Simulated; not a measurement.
# PbO (model cell, started as wurtzite): phonon inputs changed

Which inputs matter for the phonons of PbO (model cell, started as wurtzite), and which break the run?

Method: DFT PBEsol, scalar-relativistic, plane waves, PAW.

The structure was built from a prototype and need not be the compound's stable phase.

## 1. The structure

It takes space group P6_3mc (No. 186, hexagonal). The conventional cell has a = 4.171 Å, b = 4.171 Å, c = 5.598 Å, α = 90.00°, β = 90.00°, γ = 120.00°. Nearest to Pb lie 4 O at 2.34 to 2.45 Å. O has 4 Pb at 2.34 to 2.45 Å nearest. Farther neighbours and most contacts between anions are not listed.

Coordinates:

```cif
data_structure
_symmetry_space_group_name_H-M 'P 1'
_symmetry_Int_Tables_number 1
_cell_length_a 4.1706
_cell_length_b 4.1706
_cell_length_c 5.5977
_cell_angle_alpha 90.000
_cell_angle_beta 90.000
_cell_angle_gamma 120.000
_cell_volume 84.32
loop_
_atom_site_label
_atom_site_type_symbol
_atom_site_fract_x
_atom_site_fract_y
_atom_site_fract_z
_atom_site_occupancy
Pb1 Pb 0.33333 0.66667 0.97887 1
Pb2 Pb 0.66667 0.33333 0.47887 1
O3 O 0.33333 0.66667 0.39613 1
O4 O 0.66667 0.33333 0.89613 1
```

## 2. Zone-centre response

The cell comes from relaxations at this level that are not shown. The zone centre comes first: it holds the modes that light can see, as far as symmetry allows. The response to a homogeneous field gives the Born charges and the dielectric tensor, and its change with displacement the Raman tensors.

The input, input.yaml:

```yaml
crystal:
  lattice:
    - [4.1705766839, -3.0283e-06, 0.0]
    - [-2.0852857194, 3.6118268708, 0.0]
    - [0.0, 0.0, 5.5976650286]
  atoms:
    - { symbol: Pb, position: [0.3333333333, 0.6666666667, -0.0211299545] }
    - { symbol: Pb, position: [0.6666666667, 0.3333333333, 0.4788700455] }
    - { symbol: O, position: [0.3333333333, 0.6666666667, 0.3961299545] }
    - { symbol: O, position: [0.6666666667, 0.3333333333, 0.8961299545] }
kpoints:
  mp_grid: { grid: [9, 9, 4] }
hamiltonian:
  xc: pbesol
scf:
  occupations: { method: fixed }
output:
  eigenvalues: true
phonons:
  method: dfpt
  dielectric: true
  rigid_motions: translations
  raman: true
```

On the command line:

```sh
$ dft run input.yaml --threads 4 --pin off --max-ram 7168MiB --backend cpu --events-out ev --progress --plain --runs-dir out
```

Numbers of over 12 decimals in the logs are rounded to 6 here.

The log of the run:

```text
Engine: dft, aarch64-unknown-linux-gnu
Pseudopotentials: kind: paw
Pseudopotential: Pb, paw, valence charge 14, recommended cutoff 420 eV (normal), Pb.paw
Pseudopotential: O, paw, valence charge 6, recommended cutoff 420 eV (normal), O.paw
Functional definition: PBEsol
  exchange = pbesol_x
  correlation = pbesol_c
Crystal: 4 atoms, lattice volume = 84.320 Å³
Basis set: ecut = 420 eV, 1645 PW (Γ), exchange–correlation on 60×60×80 points (8 copies of the dense FFT grid, shifted against one another)
Bands: 24, of which v1, the nominal top of the filled ones, is band 20 counted from 1 (19 counted from 0)
Symmetry: 12 space group operations
k-points: 95 of 324 (irreducible under 2 space group operations, time reversal used)
Non-local potential: Pb, projectors of the file, l = 0: 2, l = 1: 2, l = 2: 2, l = 3: 2
Non-local potential: O, projectors of the file, l = 0: 2, l = 1: 2, l = 2: 1
PAW form: soft (Blöchl's): semilocal exchange-correlation on the pseudo side does not see the compensation charge
PAW frozen core: Pb, regenerated for the run's functional, and the local potential with it (the file was generated under x = pbe(κ = 0.804, μ = 0.219515), c = pbe(β = 0.066725))
PAW frozen core: O, regenerated for the run's functional, and the local potential with it (the file was generated under x = pbe(κ = 0.804, μ = 0.219515), c = pbe(β = 0.066725))
PAW one-centre angular grid: Pb, 590 points (default); XC on 64 Gauss nodes
PAW one-centre angular grid: O, 110 points (default); XC on 64 Gauss nodes
Initial density: superposition of atomic densities (neutral atoms: chi_scale 0, normalization atom), corrected by the library's trained network
Initial wavefunctions: pseudopotential atomic-orbital guess
Functional: x = pbesol(κ = 0.804, μ = 0.123457), c = pbesol(β = 0.046)
SCF iter   1: F=—  HF=-24630.234278 eV  |F-HF|=—  |Δ(HF+E_count)|=         —  Δρ=2.16e-2  dr2=4.06e-1  ethr=1.77e-3  ⟨swp⟩=5.0  Hψ=8558  notcnv=0  defer=182
preconditioner: auto → Resta (q_TF=auto, 2.409 Å⁻¹)  ε∞=4.0  [insulator: Δε(μ)=1.681 eV  Ē_g=14.799 eV  n_scr=22 (ndim 8)  ℏωp=25.6 eV  f_vac=0.091  ε∞_Penn≈4.0]
SCF iter   2: F=—  HF=-24630.183727 eV  |F-HF|=—  |Δ(HF+E_count)|=   5.06e-2  Δρ=1.32e-2  dr2=1.18e-1  ethr=1.01e-3  ⟨swp⟩=2.0  Hψ=3906  notcnv=0  defer=177
SCF iter   3: F=—  HF=-24630.159882 eV  |F-HF|=—  |Δ(HF+E_count)|=   2.38e-2  Δρ=1.59e-3  dr2=1.23e-3  ethr=2.96e-4  ⟨swp⟩=2.0  Hψ=3006  notcnv=0  defer=184
SCF iter   4: F=—  HF=-24630.159882 eV  |F-HF|=—  |Δ(HF+E_count)|=   2.15e-9  Δρ=5.07e-4  dr2=3.08e-4  ethr=3.07e-6  ⟨swp⟩=2.2  Hψ=4379  notcnv=0  defer=187
SCF iter   5: F=—  HF=-24630.159847 eV  |F-HF|=—  |Δ(HF+E_count)|=   3.53e-5  Δρ=8.05e-5  dr2=6.91e-6  ethr=7.70e-7  ⟨swp⟩=2.0  Hψ=2872  notcnv=0  defer=186
SCF iter   6: F=—  HF=-24630.159851 eV  |F-HF|=—  |Δ(HF+E_count)|=   4.83e-6  Δρ=2.39e-5  dr2=8.13e-7  ethr=1.73e-8  ⟨swp⟩=2.7  Hψ=3929  notcnv=0  defer=148
SCF iter   7: F=—  HF=-24630.159852 eV  |F-HF|=—  |Δ(HF+E_count)|=   8.38e-7  Δρ=1.59e-5  dr2=2.54e-7  ethr=2.03e-9  ⟨swp⟩=2.2  Hψ=3322  notcnv=0  defer=125
SCF iter   8: F=—  HF=-24630.159852 eV  |F-HF|=—  |Δ(HF+E_count)|=   2.46e-9  Δρ=1.76e-6  dr2=1.98e-9  ethr=6.35e-10  ⟨swp⟩=3.0  Hψ=4004  notcnv=0  defer=125
SCF iter   9: F=—  HF=-24630.159852 eV  |F-HF|=—  |Δ(HF+E_count)|=   2.08e-9  Δρ=4.61e-7  dr2=1.47e-10  ethr=4.96e-12  ⟨swp⟩=3.0  Hψ=4234  notcnv=0  defer=125
SCF iter  10: F=-24630.159852 eV  HF=-24630.159852 eV  |F-HF|=3.27e-11  |Δ(HF+E_count)|=  1.31e-10  Δρ=8.81e-8  dr2=5.42e-12  ethr=1.00e-12  ⟨swp⟩=8.8  Hψ=14148  notcnv=0
SCF 1 converged in 10 iterations: F = -24630.159852 eV  dr2 = 5.42e-12
  greatest PAW one-centre occupation: 0.982 electrons in one spin orbital (limit 2), on the Pb atom at site 0 (counted from 0), in its partial waves of l = 2
NSCF: frozen V_eff on 4 k-points
DFPT response loops at Γ: preconditioner auto → Resta (q_TF=auto, 2.409 Å⁻¹)  ε∞=5.8 (no band partly filled); β = 1.00, the filter's whole step (`scf.mixing.beta` (0.50) is not read by the response loops at its default; to damp them type it under 1.00, their step now; it binds the ground state too); Broyden in place of MSR1
── the response to a field inside a basis, on 12×12×8 k-points: an SCF that follows is theirs, and a resumed run solves both again ──
Bands: 21, of which v1, the nominal top of the filled ones, is band 20 counted from 1 (19 counted from 0)
k-points: 168
Initial density: handed on by an earlier stage of this run
Initial wavefunctions: pseudopotential atomic-orbital guess (no wavefunctions were taken with the density)
Eigensolver: Dense (168 Hₖ)
SCF iter   1: F=—  HF=-24630.156792 eV  |F-HF|=—  |Δ(HF+E_count)|=         —  Δρ=3.60e-4  dr2=2.03e-5  ethr=1.00e-1
preconditioner: auto → Resta (q_TF=auto, 2.409 Å⁻¹)  ε∞=4.5  [insulator: Δε(μ)=1.721 eV  Ē_g=13.578 eV  n_scr=22 (ndim 8)  ℏωp=25.6 eV  f_vac=0.086  ε∞_Penn≈4.5]
SCF iter   2: F=—  HF=-24630.156794 eV  |F-HF|=—  |Δ(HF+E_count)|=   1.97e-6  Δρ=1.71e-4  dr2=1.09e-5  ethr=5.07e-8
SCF iter   3: F=—  HF=-24630.156795 eV  |F-HF|=—  |Δ(HF+E_count)|=   5.74e-7  Δρ=9.35e-5  dr2=1.73e-6  ethr=2.73e-8
SCF iter   4: F=—  HF=-24630.156795 eV  |F-HF|=—  |Δ(HF+E_count)|=   2.24e-7  Δρ=5.37e-6  dr2=1.81e-8  ethr=4.31e-9
SCF iter   5: F=—  HF=-24630.156795 eV  |F-HF|=—  |Δ(HF+E_count)|=   7.80e-9  Δρ=1.12e-6  dr2=2.17e-9  ethr=4.51e-11
SCF iter   6: F=—  HF=-24630.156795 eV  |F-HF|=—  |Δ(HF+E_count)|=  9.60e-10  Δρ=2.72e-7  dr2=1.03e-10  ethr=5.43e-12
SCF iter   7: F=-24630.156795 eV  HF=-24630.156795 eV  |F-HF|=0.00e0  |Δ(HF+E_count)|=  1.46e-10  Δρ=7.12e-8  dr2=5.07e-12  ethr=1.00e-12
SCF 1 converged in 7 iterations: F = -24630.156795 eV  dr2 = 5.07e-12
  greatest PAW one-centre occupation: 0.982 electrons in one spin orbital (limit 2), on the Pb atom at site 1 (counted from 0), in its partial waves of l = 2
DFPT response loops at Γ: preconditioner auto → Resta (q_TF=auto, 2.409 Å⁻¹)  ε∞=5.9 (no band partly filled); β = 1.00, the filter's whole step (`scf.mixing.beta` (0.50) is not read by the response loops at its default; to damp them type it under 1.00, their step now; it binds the ground state too); Broyden in place of MSR1
DFPT response loops at Γ: mixed as the last ones told, above
WARN: field response: ε∞ stands inside a basis, on 12×12×8 points; the force constants stand on the 9×9×4 k-mesh, whose period is 11.53 times the interband length at k = (0.3333, 0.3333, -0.5000), direct gap 1.969 eV, under 14: take them and everything formed from them as unconverged, and compare with a denser kpoints.mp_grid
SCF converged after 10 iterations
Free energy (F): -24630.159852 eV
Harris-Foulkes:  -24630.159852 eV  (|F-HF|=3.27e-11)
Internal energy: -24630.159852 eV  (E = F + TS)
E sigma→0 (E₀):  -24630.159852 eV
Fermi energy:    7.889935 eV
--- Per-component energies (eV) ---
  E_band       = -132.550128
  E_kinetic    = 921.514247
  E_local      = -3019.123088  (includes V_loc(G=0)·N_el)
  E_nonlocal   = 801.088614
  E_hartree    = 1174.923646
  E_xc         = -584.348184
  E_vxc        = -452.802345  (∫ρ·V_xc dr)
  E_paw        = -20810.334109  (= ΣΔE_a)
  E_vpaw       = -733.079658  (= ΣTr[D̂ρ^β])
  E_aug_tail   = 0.004720  (compensation charges beyond the density's cutoff)
  E_ewald      = -3114.080508
  E_core_change = 0.194809  (= ΣΔE_core)
  E_smearing   = -0.000000  (= −TS)
  E_closure    = -0.000000  (closes the sum)
  Σ components = -24630.159852   (vs F -24630.159852, Δ=0.00e0)
--- Band table (eV; the first three rows and the last of 95) ---
  k-point 0: bands = [... 16 lower, 4.8455, 5.6157, 5.6157, 5.6409, 11.6120, 12.5298, 12.5298, 13.2264]
  k-point 1: bands = [... 16 lower, 5.2146, 5.5143, 5.5143, 6.0080, 11.3024, 12.5111, 12.5111, 12.9969]
  k-point 2: bands = [... 16 lower, 5.2499, 5.2499, 6.2276, 6.2276, 11.4011, 11.4011, 12.6375, 12.6375]
  k-point 94: bands = [... 16 lower, 5.2985, 5.2985, 7.4449, 7.4449, 9.8010, 9.8010, 11.9814, 11.9814]
--- Phonons (Γ-DFPT): 4 representative perturbations + reference, on 95 of 324 k-points (Σ response iterations 12) ---
  k mesh reduced under 2 symmetry operations, with k and −k counted as one. Each operation leaves every solved perturbation unchanged. A smaller set is not considered because the run solves the response to a homogeneous field
  ASR residual: 5.166e-5 → 0.000e0 eV/Å²; symmetrization residual: 1.282e-4 eV/Å²
  ASR residual per site (eV/Å²): 2.60e-5 2.60e-5 5.17e-5 5.17e-5
  Γ frequencies (cm⁻¹): 0.00 0.00 0.00 55.42 55.42 109.25 207.91 207.91 243.39 250.95 263.12 263.12
  ε∞ (high-frequency dielectric tensor):
        7.387579    -0.000000     0.000000
       -0.000000     7.387579     0.000000
        0.000000     0.000000     7.735714
  ε⁰ (static dielectric tensor: ions relaxed, cell fixed):
       13.776769    -0.000000    -0.000000
       -0.000000    13.776769    -0.000000
       -0.000000    -0.000000    19.552789
  ε⁰ − ε∞ (ionic part):
        6.389189     0.000000    -0.000000
        0.000000     6.389189    -0.000000
       -0.000000    -0.000000    11.817075
  softest optical mode at Γ: 55.42 cm⁻¹; the repairs (sum rule, projections) moved no ω² at Γ by more than (5.20 cm⁻¹)²
  Born effective charges Z* (e; rows j = field, columns β = displacement):
    site 0:
         2.37256   -0.00000    0.00000
        -0.00000    2.37256   -0.00000
        -0.00000   -0.00000    2.98461
    site 1:
         2.37256   -0.00000   -0.00000
        -0.00000    2.37256    0.00000
         0.00000    0.00000    2.98461
    site 2:
        -2.37256    0.00000   -0.00000
         0.00000   -2.37256   -0.00000
        -0.00000   -0.00000   -2.98461
    site 3:
        -2.37256    0.00000   -0.00000
         0.00000   -2.37256    0.00000
         0.00000    0.00000   -2.98461
  Z* charge neutrality: 1.353e-2 e pre-enforcement
  solved inside a basis spanned on kpoints, on 12×12×8 k-points transformed towards the longest dipole: ε∞ is read to err by 2.4e-2, Z* by 2.5e-2 e (field_mesh: kpoints solves on kpoints); Z* is corrected for what the basis lacks
  Raman tensors (in the event stream and the table raman_tensors.tsv): an entry may err by 1.3e-1 Å², one of the second-order susceptibility by 2.4e0 pm/V (basis, points and sum rule); their sum over the sites missed zero by 2.780e-4 Å² ahead of its enforcement
  optical modes at Γ without the LO–TO term, one row a degenerate level:
      ω (cm⁻¹)  modes    IR ((D/Å)²/amu)  static Raman (Å⁴/amu)  depolarisation
         55.42      2             0.0000                 1.2295           0.750
        109.25      1             0.0000                 0.0000               —
        207.91      2             0.0000               725.8766           0.750
        243.39      1            27.6744               692.5930           0.001
        250.95      1             0.0000                 0.0000               —
        263.12      2            34.9758               142.3630           0.750
  optical modes at Γ + LO–TO along q̂ = [1.0000, 0.0000, 0.0000]:
      ω (cm⁻¹)  modes    IR ((D/Å)²/amu)  static Raman (Å⁴/amu)  depolarisation
         55.42      2             0.0000                 1.2295           0.750
        109.25      1             0.0000                 0.0000               —
        207.91      2             0.0000               725.8766           0.750
        243.39      1            27.6744               692.5930           0.001
        250.95      1             0.0000                 0.0000               —
        263.12      1            17.4879                71.1815           0.750
        359.32      1            17.4879               177.9184           0.750
  optical modes at Γ + LO–TO along q̂ = [0.0000, 1.0000, 0.0000]:
      ω (cm⁻¹)  modes    IR ((D/Å)²/amu)  static Raman (Å⁴/amu)  depolarisation
         55.42      2             0.0000                 1.2295           0.750
        109.25      1             0.0000                 0.0000               —
        207.91      2             0.0000               725.8766           0.750
        243.39      1            27.6744               692.5930           0.001
        250.95      1             0.0000                 0.0000               —
        263.12      1            17.4879                71.1815           0.750
        359.32      1            17.4879               177.9184           0.750
  optical modes at Γ + LO–TO along q̂ = [0.0000, 0.0000, 1.0000]:
      ω (cm⁻¹)  modes    IR ((D/Å)²/amu)  static Raman (Å⁴/amu)  depolarisation
         55.42      2             0.0000                 1.2295           0.750
        109.25      1             0.0000                 0.0000               —
        207.91      2             0.0000               725.8766           0.750
        250.95      1             0.0000                 0.0000               —
        263.12      2            34.9758               142.3630           0.750
        386.95      1            27.6744               992.9982           0.659
```

Elapsed: 9.5 min, on 4 threads of Arm Neoverse V1, shared host; peak memory 2.6 GiB; 37 min of CPU time.

Reading the cycles: dr2 is the Hartree energy of the density residual (eV), the measure of convergence; HF is the Harris–Foulkes estimate of the energy, which meets the free energy F at convergence.

Numbers from this step:

| Item | Value |
| --- | --- |
| gap on the k-mesh | 1.798 eV |
| volume per atom | 21.08 Å³ |
| sum-rule residual before enforcement | 5.17e-5 eV/Å² |
| miss of the charge sum rule | 0.01353 e |
| estimated error of the dielectric tensor | 0.02429 |
| estimated error of the Born charges | 0.02460 e |
| point group | 6mm |
| highest optical mode at the zone centre (no LO-TO term) | 263.1 cm⁻¹ |
| lowest optical zone-centre mode | 55.42 cm⁻¹ |
| mean high-frequency dielectric constant | 7.504 |
| largest Born charge (third of the trace) | 2.577 e |
| mean static dielectric constant | 15.70 |
| top of the zone-centre spectrum with the field | 386.9 cm⁻¹ |

Without the LO-TO term. Patterns of degenerate modes are one choice out of their space. The modes at Γ (shares of kinetic energy by element, %):

| mode | frequency (cm⁻¹) | symmetry | Pb % | O % |
| --- | --- | --- | --- | --- |
| 1 | 0.0 | acoustic | 93 | 7 |
| 2 | 0.0 | acoustic | 93 | 7 |
| 3 | 0.0 | acoustic | 93 | 7 |
| 4 | 55.4 | E2 | 91 | 9 |
| 5 | 55.4 | E2 | 91 | 9 |
| 6 | 109.2 | B1 | 93 | 7 |
| 7 | 207.9 | E2 | 9 | 91 |
| 8 | 207.9 | E2 | 9 | 91 |
| 9 | 243.4 | A1 | 7 | 93 |
| 10 | 250.9 | B1 | 7 | 93 |
| 11 | 263.1 | E1 | 7 | 93 |
| 12 | 263.1 | E1 | 7 | 93 |

Displacements in mode 4 (55.4 cm⁻¹), the largest set to 1:
```
Pb1  0.08  0.88  0.00
Pb2 -0.08 -0.88  0.00
O3  -0.09 -1.00  0.00
O4   0.09  1.00  0.00
```

Displacements in mode 10 (250.9 cm⁻¹), the largest set to 1:
```
Pb1  0.00  0.00  0.07
Pb2  0.00  0.00 -0.07
O3   0.00  0.00 -1.00
O4   0.00  0.00  1.00
```

Before it was imposed, the acoustic sum rule was missed by 5.2e-5 eV/Å² and the charge sum rule by 0.014 e. Small misses are needed for a sound result but don't prove that mesh and cutoff are converged. The lowest optical mode is real, 55.4 cm⁻¹.

The log warns of the k mesh: “the force constants stand on the 9×9×4 k-mesh, whose period is 11.53 times the interband length at k = (0.3333, 0.3333, -0.5000), direct gap 1.969 eV, under 14: take them and everything formed from them as unconverged”.

[end of part 1 of 3]

[Logs are printed without paths, hosts, clocks, repeated set-up lines and the standing remarks that a program may print on its own settings, such as how far it seeks lower states.]

[Hosts, paths, dates, database ids (printed as entryN), source tags and the programs' standing remarks are cut or masked in the printed files.]
